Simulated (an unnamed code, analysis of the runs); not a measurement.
# Scatterers in a Zr chain started as a zigzag, part 3 of 3

Wanted: T(E), conductance and thermopower of the chain with each of a few defects.

unnamed code; DFT LDA, plane waves, PAW; relaxation of a chain's period (the session's first sound run).

So far, channels at the energy nearest the Fermi level, one spin: step 3 (the wire at its relaxed period) 2.

## 5. Transmission between the leads

This step: DFT LDA, plane waves, PAW; transmission of a junction in a chain (unnamed code).

The cell is now read as a scatterer between two semi-infinite leads, named by two sites one period apart. The scattering states in its self-consistent potential are matched to the leads' states at each energy. One point across is taken, as for a wire in vacuum.

input.yaml reads:

```yaml
crystal:
  lattice:
    - [9.0, 0.0, 0.0]
    - [0.0, 7.5, 0.0]
    - [0.0, 0.0, 22.6980370501]
  atoms:
    - { symbol: Zr, position: [0.429692892, 0.5, 0.0] }
    - { symbol: Zr, position: [0.570307108, 0.5, 0.083333333] }
    - { symbol: Zr, position: [0.429692892, 0.5, 0.166666667] }
    - { symbol: Zr, position: [0.570307108, 0.5, 0.25] }
    - { symbol: Zr, position: [0.429692892, 0.5, 0.333333333] }
    - { symbol: Zr, position: [0.570307108, 0.5, 0.416666667] }
    - { symbol: Zr, position: [0.429692892, 0.5, 0.5] }
    - { symbol: Zr, position: [0.570307108, 0.5, 0.583333333] }
    - { symbol: Zr, position: [0.429692892, 0.5, 0.666666667] }
    - { symbol: Zr, position: [0.570307108, 0.5, 0.75] }
    - { symbol: Zr, position: [0.429692892, 0.5, 0.833333333] }
    - { symbol: Zr, position: [0.570307108, 0.5, 0.916666667] }
    - { symbol: Cl, position: [0.5971313988, 0.7656903631, 0.5] }
kpoints:
  mp_grid: { grid: [1, 1, 6] }
scf:
  occupations: { method: fermi_dirac, width: 0.05 }
hamiltonian:
  xc: lda
output:
  transmission:
    e_range: [-2, 2]
    de: 0.035
    kmesh: [1, 1]
    reduced_basis: true
    leads: [[10, 0]]
  dos: { projected: true, e_range: [-4, 3] }
  write_potential: true
  write_density: true
  volumetric_format: npy
  elf: true
```

The run is started by

```console
$ dft run input.yaml --threads 4 --pin off --max-ram 8192MiB --backend cpu --events-out ev --progress --plain --runs-dir out
```

Numbers of over 12 decimals in the logs are rounded to 6 here.

The program printed:

```text
[...]
Crystal: 13 atoms, lattice volume = 1532.118 Å³
Basis set: ecut = 420 eV, 29957 PW (Γ)
Bands: 91, of which v1, the nominal top of the filled ones, is band 76 counted from 1 (75 counted from 0)
Symmetry: 2 space group operations
[...]
k-points: 4 of 6
[...]
SCF iter   1: F=—  HF=-49934.897876 eV  |F-HF|=—  |Δ(HF+E_count)|=         —  Δρ=1.20e-2  dr2=4.46e0  ethr=1.77e-3  ⟨swp⟩=12.5  Hψ=1749  notcnv=0
[...]
SCF iter  10: F=-49933.830838 eV  HF=-49933.830838 eV  |F-HF|=6.00e-9  |Δ(HF+E_count)|=   1.69e-8  Δρ=8.43e-7  dr2=2.32e-8  ethr=6.62e-11  ⟨swp⟩=10.0  Hψ=986  notcnv=0
SCF 1 converged in 10 iterations: F = -49933.830838 eV  dr2 = 2.32e-8
[...]
transmission: 29 of 174 steps passed
transmission: 58 of 174 steps passed
[...]
transmission: 174 of 174 steps passed
SCF converged after 10 iterations
Free energy (F): -49933.830838 eV
[...]
Internal energy: -49933.727352 eV  (E = F + TS)
E sigma→0 (E₀):  -49933.779095 eV
Entropy (-TS):   -0.103485 eV (-7.960 meV/atom)
Fermi energy:    -0.268418 eV
[...]
--- Band table (eV) ---
  k-point 0: bands = [... 72 lower, -0.7654, -0.5073, -0.4892, -0.3024, 0.0238, 0.0778, 0.1656, 0.2065, ... 11 higher]
  k-point 1: bands = [... 72 lower, -0.7174, -0.5771, -0.4055, -0.3168, 0.0013, 0.0846, 0.1088, 0.1993, ... 11 higher]
  k-point 2: bands = [... 72 lower, -0.6727, -0.6228, -0.3539, -0.2855, -0.0504, -0.0217, 0.1237, 0.2506, ... 11 higher]
  k-point 3: bands = [... 72 lower, -0.7045, -0.6140, -0.3603, -0.1839, -0.1486, -0.0597, 0.1569, 0.2064, ... 11 higher]
--- Transmission ---
  basis      : 595 plane waves across, 29 finite elements along
  points     : 1, standing for a mesh of 1 x 1
[...]
crystal 0  : Zr2, at the sites [10, 0], period 3.7830 Å, over 20.81 Å; its Hamiltonian steps by up to 23.7 meV
[...]
filled         : 26.2 meV under the level at which it is neutral
    channels       : 2.000000e0 a spin
[...]
junction   : crystal 0 to crystal 0, 0.25 to 19.16 Å
    transmission   : 9.896312e-1 a spin
    error estimate : 1.293032e-3 a spin from the reduction of the transverse basis, at the most 2.719012e-2 at 1.150000 eV
    conductance    : 1.1428e14 S/m² at 300 K (1.1457e14 on every other energy)
    error estimate : 0.3 % from the energy spacing and 0.0 % from band edges of the leads and from resonances (wavevectors taken as independent; lower de), 0.1 % from the reduction of the transverse basis, 1.4 % from the steps of its leads' Hamiltonians or their offsets (lay more layers), 0.2 % from the distance to neutral
    resistance     : 4.3945e-3 Ω µm² beyond half of each lead's own
```

Run time: 1.8 min. Hardware: 4 threads of Arm Neoverse V2, shared host; peak memory 2.4 GiB.

Numbers from this step:

| Item | Value |
| --- | --- |
| energy at zero smearing | -49933.7791 eV |
| transmission at the energy nearest the Fermi level, one spin | 0.9896 |
| step of the lead's Hamiltonian | 23.7 meV |
| conductance of the junction | 0.9956 G₀ |

Transmission, one spin against energy, zero at the Fermi level:

energy (eV), transmission, one spin and a bar from the least value:
```
   -2.000       1.90 ########
   -1.895       1.98 #########
   -1.790       1.16 ###
   -1.685       1.58 ######
   -1.615       1.75 #######
   -1.510       1.91 ########
   -1.405       1.98 #########
   -1.300       2.52 ############
   -1.195       2.76 ##############
   -1.090       2.79 ##############
   -1.055       2.79 ##############
   -0.985       2.79 ##############
   -0.915       2.77 ##############
   -0.810       2.67 #############
   -0.705       2.07 #########
   -0.600       0.76 
   -0.495       1.29 ####
   -0.460       1.42 #####
   -0.390       1.36 ####
   -0.285       1.23 ###
   -0.215       1.15 ###
   -0.110       1.04 ##
   -0.005       0.99 ##
    0.100       1.00 ##
    0.205       1.09 ##
    0.310       1.22 ###
    0.415       2.05 #########
    0.485       2.56 #############
    0.590       1.89 ########
    0.695       1.78 #######
    0.800       1.47 #####
    0.905       2.78 ##############
    1.010       3.95 #######################
    1.115       4.14 ########################
    1.185       4.21 ########################
    1.290       4.35 #########################
    1.395       4.55 ###########################
    1.500       4.83 #############################
    1.605       5.00 ##############################
    1.710       3.84 ######################
    1.780       4.89 #############################
    1.815       4.77 ############################
    1.885       3.20 #################
```

The open channels of the lead, one spin by energy, zero at the Fermi level:

```tsv
energy (eV)	open channels of the lead, one spin
-2.000	2
-1.790	2
-1.615	2
-1.405	2
-1.195	4
-0.985	4
-0.810	4
-0.600	1
-0.390	2
-0.215	2
-0.005	2
0.205	2
0.415	3
0.590	3
0.800	2
1.010	6
1.185	6
1.395	6
1.605	6
1.815	6
```

Projected DOS an atom over height of the atomic layer and energy from the Fermi level. Layers: Zr Zr Zr Zr Zr Zr ZrCl Zr Zr Zr Zr Zr (hydrogen named only where alone); broadened by a Gaussian of 0.15 eV, since few k-points sample the long cell.

Ten even steps from '0' (0.00 states/eV) to '9' (2.58 states/eV), each cell a mean:
```
444544244544
888767376788
877768386777
877666366677
666666266666
334454245443
333344244333
555565256555
665675357656
777885258877
899976367999
777766366777
444444244444
555555255555
555555255555
444443134444
000000000000
000000000000
000000000000
000000000000
000000000000
000000000000
```
Columns: height of the atomic layer (Å) from 0 to 20.8; rows upwards: energy from the Fermi level (eV) from -3.98 to 1.47.

ELF in the ca plane at fractional y = 0.500, with atoms of Zr within 0.2 Å of it. It is the smooth field of the valence electrons, not physical close to the nuclei.

Ten even steps from '0' (0.02) to '9' (0.79), each cell a mean:
```
00000000000000000000000000000000000000000000
11110000000110000000000000000000010000000011
12211000011111000000000000000001111100001122
23321000012332100000000000000012332100001233
35531000012453100000011100000013543100001355
47631000013664200000122210000014663100001367
48741011113785211110123310111015773111111378
48741366313785225741135411475225873136631378
47743799833675369995245424899734763379973377
35435954863443486387444437836853443584486345
23325944852332386387334337836842332594495234
58742688734785258884378734888525874278873478
96783355338868524542686872454249678335533876
82485333358418733333861683333368248533335842
98884366448879535653787873565359788436644887
69952378424896226862389842586326985247842489
13311488411231136862124312687311331148841133
00001377410000136763111112576310000147741000
00001355310000135653211113565310000135531000
10001234211001134543211123454311000123421100
00001122110001123332111112333211000112211000
00000111100001112221111111122111000011110000
00000000000000001110000000011100000000000000
00000000000000000000000000000000000000000000
```
Columns run along c (16.0 Å, from fractional 0.15 to 0.85 of the cell), rows up along a (9.0 Å). Atoms in or near the plane, at fractional coordinates: Zr at (0.17, 0.43), Zr at (0.25, 0.57), Zr at (0.33, 0.43), Zr at (0.42, 0.57), Zr at (0.50, 0.43), Zr at (0.58, 0.57), Zr at (0.67, 0.43), Zr at (0.75, 0.57), Zr at (0.83, 0.43).

Electrostatic potential energy in the ca plane at fractional y = 0.500, with atoms of Zr within 0.2 Å of it. With pseudopotentials it is smooth inside the atoms' cores, unlike the true potential.

Values in eV, 13 rows by 16 columns, each cell a mean:
```
  3   3   3   3   3   3   3   3   3   3   3   3   3   3   3   3
  3   3   3   3   3   3   3   3   3   3   3   3   3   3   3   3
  3   2   1   2   3   2   1   2   3   2   1   3   3   1   2   3
  3   0  -5   0   3  -1  -5   1   2  -3  -4   2   2  -4  -2   3
  1  -7 -42 -12   1 -16 -40  -5   0 -26 -32  -1  -2 -36 -22   1
 -7 -18 -71 -26  -7 -33 -69 -14  -8 -49 -58  -9 -10 -63 -42  -7
-49 -27 -35 -24 -51 -23 -34 -30 -46 -26 -29 -40 -36 -31 -24 -49
-67 -31  -3 -23 -70 -17  -3 -39 -62  -8  -5 -54 -48  -4 -10 -67
-25 -10   2  -7 -26  -4   2 -13 -23  -1   1 -20 -17   1  -2 -25
 -2   0   3   1  -2   1   3   0  -1   2   2  -1  -1   3   2  -2
  2   2   3   2   2   3   3   2   2   3   3   2   2   3   3   2
  3   3   3   3   3   3   3   3   3   3   3   3   3   3   3   3
  3   3   3   3   3   3   3   3   3   3   3   3   3   3   3   3
```
Columns run along c (16.0 Å, from fractional 0.15 to 0.85 of the cell; values clipped at the 3rd and 97th percentile), rows up along a (9.0 Å). Atoms in or near the plane, at fractional coordinates: Zr at (0.17, 0.43), Zr at (0.25, 0.57), Zr at (0.33, 0.43), Zr at (0.42, 0.57), Zr at (0.50, 0.43), Zr at (0.58, 0.57), Zr at (0.67, 0.43), Zr at (0.75, 0.57), Zr at (0.83, 0.43).

Valence density in the ca plane at fractional y = 0.500, with atoms of Zr within 0.2 Å of it. It is the smooth field of the valence electrons, not physical close to the nuclei.

Values in e/Å³, 13 rows by 16 columns, each cell a mean:
```
0.0 0.0 0.0 0.0 0.0 0.0 0.0 0.0 0.0 0.0 0.0 0.0 0.0 0.0 0.0 0.0
0.0 0.0 0.0 0.0 0.0 0.0 0.0 0.0 0.0 0.0 0.0 0.0 0.0 0.0 0.0 0.0
0.0 0.0 0.0 0.0 0.0 0.0 0.0 0.0 0.0 0.0 0.0 0.0 0.0 0.0 0.0 0.0
0.0 0.1 0.1 0.1 0.0 0.1 0.1 0.0 0.0 0.1 0.1 0.0 0.0 0.1 0.1 0.0
0.1 0.4 2.2 0.6 0.1 0.8 2.1 0.3 0.1 1.3 1.6 0.2 0.2 1.9 1.1 0.1
0.4 1.0 3.7 1.4 0.4 1.8 3.6 0.8 0.4 2.6 3.0 0.5 0.5 3.3 2.3 0.4
2.6 1.4 1.8 1.2 2.7 1.2 1.8 1.6 2.4 1.3 1.5 2.1 1.9 1.6 1.2 2.6
3.5 1.7 0.3 1.2 3.6 0.9 0.3 2.1 3.2 0.5 0.3 2.8 2.6 0.3 0.6 3.5
1.2 0.4 0.1 0.3 1.3 0.2 0.1 0.6 1.1 0.1 0.1 0.9 0.8 0.1 0.2 1.2
0.1 0.0 0.0 0.0 0.1 0.0 0.0 0.1 0.1 0.0 0.0 0.1 0.0 0.0 0.0 0.1
0.0 0.0 0.0 0.0 0.0 0.0 0.0 0.0 0.0 0.0 0.0 0.0 0.0 0.0 0.0 0.0
0.0 0.0 0.0 0.0 0.0 0.0 0.0 0.0 0.0 0.0 0.0 0.0 0.0 0.0 0.0 0.0
0.0 0.0 0.0 0.0 0.0 0.0 0.0 0.0 0.0 0.0 0.0 0.0 0.0 0.0 0.0 0.0
```
Columns run along c (16.0 Å, from fractional 0.15 to 0.85 of the cell), rows up along a (9.0 Å). Atoms in or near the plane, at fractional coordinates: Zr at (0.17, 0.43), Zr at (0.25, 0.57), Zr at (0.33, 0.43), Zr at (0.42, 0.57), Zr at (0.50, 0.43), Zr at (0.58, 0.57), Zr at (0.67, 0.43), Zr at (0.75, 0.57), Zr at (0.83, 0.43).

By hand: the program gives 1.1428 × 10^14 S/m² over the cell's cross-section of 67.50 Å² = 6.750 × 10^-19 m², so one cell conducts 7.714 × 10^-5 S. Divided by G0 = 2e²/h = 7.748 × 10^-5 S this is 0.996 G0, a resistance of 13.0 kΩ.

The conductance is 0.996 G₀, with 2 channels a spin open in the lead. The lead's Hamiltonian steps by 23.7 meV, which the program lets pass, though it counts in the error estimate.

## 6. Landauer integrals

This step: Landauer integrals over the computed T(E), interpolated linearly between its energies (analysis of the runs above).

Conductance and thermopower are moments of T(E) over the thermal window; sliding the window along E stands for a gate that leaves T(E) rigid.

This step gave:

- conductance at 300 K, interpolated from T(E): 0.9961 G₀
- thermopower at 300 K: 1.190 μV/K
- Lorenz number over L0: 1.021

T(E) held rigid; rough near sharp steps of T(E). The conductance at 300 K by shift of the leads' level:

```tsv
shift of the leads' level (eV)	conductance at 300 K (G₀)
-1.6	1.77
-1.4	1.97
-1.2	2.72
-1.0	2.79
-0.8	2.59
-0.6	0.872
-0.4	1.35
-0.2	1.13
0.0	0.996
0.2	1.09
0.4	1.77
0.6	1.88
0.8	1.89
1.0	3.84
1.2	4.18
1.4	4.57
1.6	4.90
```

T(E) held rigid; rough near sharp steps of T(E). The thermopower at 300 K by shift of the leads' level:

```tsv
shift of the leads' level (eV)	thermopower at 300 K (μV/K)
-1.6	-8.07
-1.4	-4.03
-1.2	-3.39
-1.0	0.333
-0.8	10.3
-0.6	26.3
-0.4	0.708
-0.2	6.80
0.0	1.19
0.2	-7.14
0.4	-32.4
0.6	4.75
0.8	-39.0
1.0	-9.19
1.2	-3.99
1.4	-3.73
1.6	3.14
```

The two levels move by half the bias each and T(E) is held rigid. The current from the zero-bias T(E) by bias:

```tsv
bias (V)	current from the zero-bias T(E) (μA)
0.000	0
0.100	7.74
0.200	15.6
0.300	23.7
0.400	32.1
0.500	40.9
0.600	50.2
0.700	60.2
0.800	71.5
0.900	84.3
1.000	97.5
1.100	109
1.200	120
1.300	131
1.400	143
1.500	158
1.600	174
1.700	193
1.800	214
1.900	237
2.000	262
```

By hand, Mott's formula: S = −(π²k²T/3e) d ln T/dE, and π²k²T/3e = 7.33 μV/K × eV at 300 K. The computed T is 1.02 at -0.075 eV and 0.991 at +0.065 eV, so d ln T/dE ≈ -0.199 per eV and S ≈ 1.46 μV/K, against 1.19 from the integrals.

The thermopower is 1.19 μV/K. The Lorenz ratio is 1.02, where the Wiedemann-Franz law gives 1. Moving the level by up to 0.1 eV either way gives -3.5 to 4.9 μV/K.

## 7. A varied input

This step: DFT LDA, plane waves, PAW; transmission of a junction in a chain; changed: output.transmission.reduced_basis = false, output.transmission.temperature = 600.0 (unnamed code).

The atoms of the transmission run (Cl placed at the side, top site) are kept and the input is varied, to see whether the result depends on it. The ELF is not written this time.

input.yaml: that of step 5 with these lines changed.

```diff
@@ -30,4 +30,5 @@
     kmesh: [1, 1]
-    reduced_basis: true
+    reduced_basis: false
     leads: [[10, 0]]
+    temperature: 600.0
   dos: { projected: true, e_range: [-4, 3] }
@@ -36,2 +37 @@
   volumetric_format: npy
-  elf: true
```

The program printed:

```text
[...]
Crystal: 13 atoms, lattice volume = 1532.118 Å³
Basis set: ecut = 420 eV, 29957 PW (Γ)
Bands: 91, of which v1, the nominal top of the filled ones, is band 76 counted from 1 (75 counted from 0)
Symmetry: 2 space group operations
[...]
k-points: 4 of 6
[...]
SCF iter   1: F=—  HF=-49934.897876 eV  |F-HF|=—  |Δ(HF+E_count)|=         —  Δρ=1.20e-2  dr2=4.46e0  ethr=1.77e-3  ⟨swp⟩=12.5  Hψ=1749  notcnv=0
[...]
SCF iter  10: F=-49933.830838 eV  HF=-49933.830838 eV  |F-HF|=6.00e-9  |Δ(HF+E_count)|=   1.69e-8  Δρ=8.43e-7  dr2=2.32e-8  ethr=6.62e-11  ⟨swp⟩=10.0  Hψ=986  notcnv=0
SCF 1 converged in 10 iterations: F = -49933.830838 eV  dr2 = 2.32e-8
[...]
transmission: 7 of 45 steps passed
transmission: 9 of 45 steps passed
[...]
transmission: 45 of 45 steps passed
SCF converged after 10 iterations
Free energy (F): -49933.830838 eV
[...]
Internal energy: -49933.727352 eV  (E = F + TS)
E sigma→0 (E₀):  -49933.779095 eV
Entropy (-TS):   -0.103485 eV (-7.960 meV/atom)
Fermi energy:    -0.268418 eV
[...]
--- Band table (eV) ---
  k-point 0: bands = [... 72 lower, -0.7654, -0.5073, -0.4892, -0.3024, 0.0238, 0.0778, 0.1656, 0.2065, ... 11 higher]
  k-point 1: bands = [... 72 lower, -0.7174, -0.5771, -0.4055, -0.3168, 0.0013, 0.0846, 0.1088, 0.1993, ... 11 higher]
  k-point 2: bands = [... 72 lower, -0.6727, -0.6228, -0.3539, -0.2855, -0.0504, -0.0217, 0.1237, 0.2506, ... 11 higher]
  k-point 3: bands = [... 72 lower, -0.7045, -0.6140, -0.3603, -0.1839, -0.1486, -0.0597, 0.1569, 0.2064, ... 11 higher]
--- Transmission ---
  basis      : 595 plane waves across, 45 finite elements along
  points     : 1, standing for a mesh of 1 x 1
[...]
filled         : 27.5 meV under the level at which it is neutral
    channels       : 2.000000e0 a spin
[...]
junction   : crystal 0 to crystal 0, 0.25 to 19.16 Å
    transmission   : 9.896337e-1 a spin
    conductance    : 1.1654e14 S/m² at 600 K (1.1653e14 on every other energy)
[...]
resistance     : 4.2259e-3 Ω µm² beyond half of each lead's own
```

Run time: 9.6 min. Hardware: 4 threads; peak memory 5.2 GiB.

Numbers from this step:

| Property | Result |
| --- | --- |
| conductance of the junction | 1.015 G₀ |

Table of transmission, one spin by energy, zero at the Fermi level:

energy (eV), transmission, one spin and a bar from the least value:
```
   -2.000       1.90 ########
   -1.895       1.98 #########
   -1.790       1.16 ###
   -1.685       1.58 ######
   -1.615       1.75 #######
   -1.510       1.91 ########
   -1.405       1.98 #########
   -1.300       2.52 ############
   -1.195       2.76 ##############
   -1.090       2.79 ##############
   -1.055       2.79 ##############
   -0.985       2.79 ##############
   -0.915       2.77 ##############
   -0.810       2.67 #############
   -0.705       2.07 #########
   -0.600       0.76 
   -0.495       1.29 ####
   -0.460       1.42 #####
   -0.390       1.36 ####
   -0.285       1.23 ###
   -0.215       1.15 ###
   -0.110       1.04 ##
   -0.005       0.99 ##
    0.100       1.00 ##
    0.205       1.09 ##
    0.310       1.22 ###
    0.415       2.05 #########
    0.485       2.56 #############
    0.590       1.89 ########
    0.695       1.78 #######
    0.800       1.47 #####
    0.905       2.78 ##############
    1.010       3.95 #######################
    1.115       4.14 ########################
    1.185       4.21 ########################
    1.290       4.35 #########################
    1.395       4.55 ###########################
    1.500       4.83 #############################
    1.605       5.00 ##############################
    1.710       3.84 ######################
    1.780       4.89 #############################
    1.815       4.77 ############################
    1.885       3.20 #################
```

Open channels of the lead, one spin against energy, zero at the Fermi level:

energy (eV), open channels of the lead, one spin and a bar from the least value:
```
   -2.000       2.00 ######
   -1.790       2.00 ######
   -1.615       2.00 ######
   -1.405       2.00 ######
   -1.195       4.00 ##################
   -0.985       4.00 ##################
   -0.810       4.00 ##################
   -0.600       1.00 
   -0.390       2.00 ######
   -0.215       2.00 ######
   -0.005       2.00 ######
    0.205       2.00 ######
    0.415       3.00 ############
    0.590       3.00 ############
    0.800       2.00 ######
    1.010       6.00 ##############################
    1.185       6.00 ##############################
    1.395       6.00 ##############################
    1.605       6.00 ##############################
    1.815       6.00 ##############################
```

It took 9.6 min against 1.8 min for the run it varies, and the conductance is 1.02 G₀ against 0.996 G₀.

The two runs compared:

```tsv
quantity	this run	the run it varies	difference
transmission at the energy nearest the Fermi level, one spin	0.98963	0.98963	2.5e-6
conductance of the junction (G₀)	1.0153	0.99559	0.0197
```

## 8. Summary of results

```
conductance of the perfect wire              : 2.00 G₀
conductance, Cl placed at the side, top site : 0.996 G₀
thermopower, Cl placed at the side, top site : 1.19 μV/K
```

Summed over the computed window, 71 % of the lead's open channels pass the defect; the conductance at 300 K is 0.996 G₀. With Cl placed at the side, top site, 50 % of the conductance of that run's own lead (1.99 G₀) is left. Transport is coherent and elastic here: the atoms are frozen, so scattering by vibrations plays no part. Adsorbates are named by the site where they were placed; the distances after each relaxation show where they ended. The free region is short: held atoms still bear up to 1.0 eV/Å after a relaxation. A junction with open d shells ran without spin, and none was tried there; atoms at the junction may want a moment. The adsorbed Cl moved by 1.7 Å in the relaxation, so the site named is where it was put. A cell with an odd number of electrons ran without spin; a level of the scatterer near the Fermi level could split if spin were allowed.

[Logs are printed without paths, hosts, clocks, repeated set-up lines and the standing remarks that a program may print on its own settings, such as how far it seeks lower states.]

[Hosts, paths, dates, database ids (printed as entryN), source tags and the programs' standing remarks are cut or masked in the printed files.]
